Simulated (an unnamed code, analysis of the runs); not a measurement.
# Scatterers in a linear W chain, part 2 of 2

Aim: how strongly do single defects scatter electrons in this chain?

unnamed code; DFT LDA, plane waves, PAW; relaxation of a chain's period (the session's first sound run).

So far. Step 4 (Relaxing the junction, 14 atoms): The largest force component on a free atom ends at 0.020 eV/Å, under the limit of 0.03. C ends nearest to N at 1.17 Å and W at 2.01 Å. Step 5 (Transmission): The conductance is 0.325 G₀, with 6 spin-up and 6 spin-down channels open in the lead. The lead's Hamiltonian steps by 160.7 meV, which the program calls too much for a lead. The largest term of the program's error estimate is 64 %.

### 6. Conductance and thermopower from T(E)

This step: Landauer integrals over the computed T(E), interpolated linearly between its energies (analysis of the runs above).

Conductance and thermopower are moments of T(E) over the thermal window; sliding the window along E stands for a gate that leaves T(E) rigid.

Numbers from this step:

| Quantity | Value |
| --- | --- |
| conductance at 300 K, interpolated from T(E) | 0.3257 G₀ |
| thermopower at 300 K | -19.26 μV/K |
| Lorenz number over L0 | 1.015 |
| spin polarisation of the transmission | -11.86 % |

T(E) held rigid; rough near sharp steps of T(E). Conductance at 300 K against shift of the leads' level:

shift of the leads' level (eV), conductance at 300 K (G₀) and a bar:
```
    -1.65       0.12 #
    -1.55       0.11 
    -1.45       0.10 
    -1.40       0.10 
    -1.30       0.09 
    -1.20       0.09 
    -1.10       0.09 
    -1.05       0.09 
    -0.95       0.09 
    -0.85       0.09 
    -0.75       0.10 
    -0.65       0.10 
    -0.60       0.11 
    -0.50       0.12 #
    -0.40       0.14 #
    -0.30       0.16 #
    -0.20       0.20 ##
    -0.15       0.23 ##
    -0.05       0.29 ###
     0.05       0.37 ####
     0.15       0.49 ######
     0.20       0.57 ########
     0.30       0.75 ##########
     0.40       0.99 ##############
     0.50       1.27 ###################
     0.60       1.56 #######################
     0.65       1.69 #########################
     0.75       1.90 #############################
     0.85       2.00 ##############################
     0.95       1.98 ##############################
     1.05       1.89 ############################
     1.10       1.84 ###########################
     1.20       1.72 ##########################
     1.30       1.62 ########################
     1.40       1.57 #######################
     1.45       1.56 #######################
     1.55       1.59 ########################
     1.65       1.65 #########################
```

T(E) held rigid; rough near sharp steps of T(E). Thermopower at 300 K against shift of the leads' level:

| shift of the leads' level (eV) | thermopower at 300 K (μV/K) |
| --- | --- |
| -1.65 | 7.41 |
| -1.55 | 6.32 |
| -1.40 | 4.62 |
| -1.30 | 3.30 |
| -1.20 | 1.95 |
| -1.10 | 0.666 |
| -0.95 | -1.29 |
| -0.85 | -3.05 |
| -0.75 | -4.79 |
| -0.65 | -7.15 |
| -0.50 | -8.76 |
| -0.40 | -10.8 |
| -0.30 | -13.6 |
| -0.15 | -16.8 |
| -0.05 | -18.5 |
| 0.05 | -19.9 |
| 0.15 | -20.7 |
| 0.30 | -20.6 |
| 0.40 | -19.3 |
| 0.50 | -16.8 |
| 0.65 | -10.8 |
| 0.75 | -5.94 |
| 0.85 | -1.35 |
| 0.95 | 2.12 |
| 1.10 | 4.61 |
| 1.20 | 4.61 |
| 1.30 | 3.48 |
| 1.40 | 1.37 |
| 1.55 | -2.29 |
| 1.65 | -2.98 |

The two levels move by half the bias each and T(E) is held rigid. Current from the zero-bias T(E) against bias:

| bias (V) | current from the zero-bias T(E) (μA) |
| --- | --- |
| 0.000 | 0 |
| 0.100 | 2.53 |
| 0.200 | 5.12 |
| 0.300 | 7.82 |
| 0.400 | 10.7 |
| 0.500 | 13.8 |
| 0.600 | 17.2 |
| 0.700 | 20.9 |
| 0.800 | 25.0 |
| 0.900 | 29.6 |
| 1.000 | 34.8 |
| 1.100 | 40.4 |
| 1.200 | 46.6 |
| 1.300 | 53.3 |
| 1.400 | 60.5 |
| 1.500 | 68.1 |
| 1.600 | 75.9 |
| 1.700 | 84.0 |
| 1.800 | 92.1 |
| 1.900 | 100 |
| 2.000 | 108 |

By hand, Mott's formula: S = −(π²k²T/3e) d ln T/dE, and π²k²T/3e = 7.33 μV/K × eV at 300 K. The computed T is 0.533 at -0.075 eV and 0.767 at +0.065 eV (both spins added), so d ln T/dE ≈ 2.60 per eV and S ≈ -19.1 μV/K, against -19.3 from the integrals.

The thermopower is -19.3 μV/K. The Lorenz ratio is 1.01, where the Wiedemann-Franz law gives 1. Moving the level by up to 0.1 eV either way gives -20 to -18 μV/K.

### 7. Relaxation of the scattering region, 13 atoms

This step: DFT LDA, plane waves, PAW; relaxation of a junction in a chain, ends held (unnamed code).

System of this step: linear W chain, O placed at the side, bridge site. The cell holds 13 atoms: 12 W and 1 O. Its edges and angles: a = 7.500 Å, b = 7.500 Å, c = 26.882 Å, α = 90.0°, β = 90.0°, γ = 90.0°. Regions: held atoms, 7 atoms (7 W); free atoms, 6 atoms (5 W and 1 O). Vacuum lies along a and b. The structure's axis is c.

6 atoms at the defect are free to relax, while 7 stay where the perfect chain has them, so that the ends still repeat as a lead.

input.yaml reads:

```yaml
crystal:
  lattice:
    - [7.5, 0.0, 0.0]
    - [0.0, 7.5, 0.0]
    - [0.0, 0.0, 26.8821653445]
  atoms:
    - { symbol: W, position: [0.5, 0.5, 0.0] }
    - { symbol: W, position: [0.5, 0.5, 0.083333333] }
    - { symbol: W, position: [0.5, 0.5, 0.166666667] }
    - { symbol: W, position: [0.5, 0.5, 0.25] }
    - { symbol: W, position: [0.5, 0.5, 0.333333333] }
    - { symbol: W, position: [0.5, 0.5, 0.416666667] }
    - { symbol: W, position: [0.5, 0.5, 0.5] }
    - { symbol: W, position: [0.5, 0.5, 0.583333333] }
    - { symbol: W, position: [0.5, 0.5, 0.666666667] }
    - { symbol: W, position: [0.5, 0.5, 0.75] }
    - { symbol: W, position: [0.5, 0.5, 0.833333333] }
    - { symbol: W, position: [0.5, 0.5, 0.916666667] }
    - { symbol: O, position: [0.5, 0.715873667, 0.556044592], spin: 0.3 }
magnetization:
  spin_polarized: true
kpoints:
  mp_grid: { grid: [1, 1, 3] }
scf:
  occupations: { method: fermi_dirac, width: 0.05 }
hamiltonian:
  xc: lda
relax:
  constraints: [{ sites: [0, 1, 2, 3, 9, 10, 11] }]
  f_tol: 0.03
  max_steps: 40
```

Started as:

```bash
$ dft run input.yaml --threads 4 --pin off --max-ram 8192MiB --backend cpu --events-out ev --progress --plain --runs-dir out
```

The job ended after 53 min (4 threads of AMD EPYC 7571, shared host; peak memory 3.2 GiB).

The run was cut off at its time limit.

The program's message: “Error: SIGTERM received: cancelled by the caller after 1 completed SCF iterations”

### 8. Results

```json
{"conductance of the perfect wire": "6.00 G₀", "conductance, CN set into the chain": "0.325 G₀ (one error term of 64 %, so a rough value at best)", "thermopower, CN set into the chain": "-19.3 μV/K (rough, as the conductance is)"}
```

In words: Summed over the computed window, 15 % of the lead's open channels pass the defect; the conductance at 300 K is 0.325 G₀. With CN set into the chain, 5 % of the conductance of that run's own lead (6.00 G₀) is left, so it blocks most of the current. Transport is coherent and elastic here: the atoms are frozen, so scattering by vibrations plays no part. The free region is short: held atoms still bear up to 2.6 eV/Å after a relaxation, and in that cell it isn't centred on the defect. Spin-orbit coupling is left out, which matters for the bands of heavy atoms. No search over magnetic orders was made; another may lie lower. In 1 run the program finds the step of the lead's Hamiltonian too large, so longer leads may change the transmission. One term of the program's error estimate for a conductance, of a junction or of the perfect wire, reaches 64 % in this session. The lead's cell of one atom keeps the chain straight and evenly spaced; a zigzag or dimerised form may lie lower.

[Logs are printed without paths, hosts, clocks, repeated set-up lines and the standing remarks that a program may print on its own settings, such as how far it seeks lower states.]

[Hosts, paths, dates, database ids (printed as entryN), source tags and the programs' standing remarks are cut or masked in the printed files.]
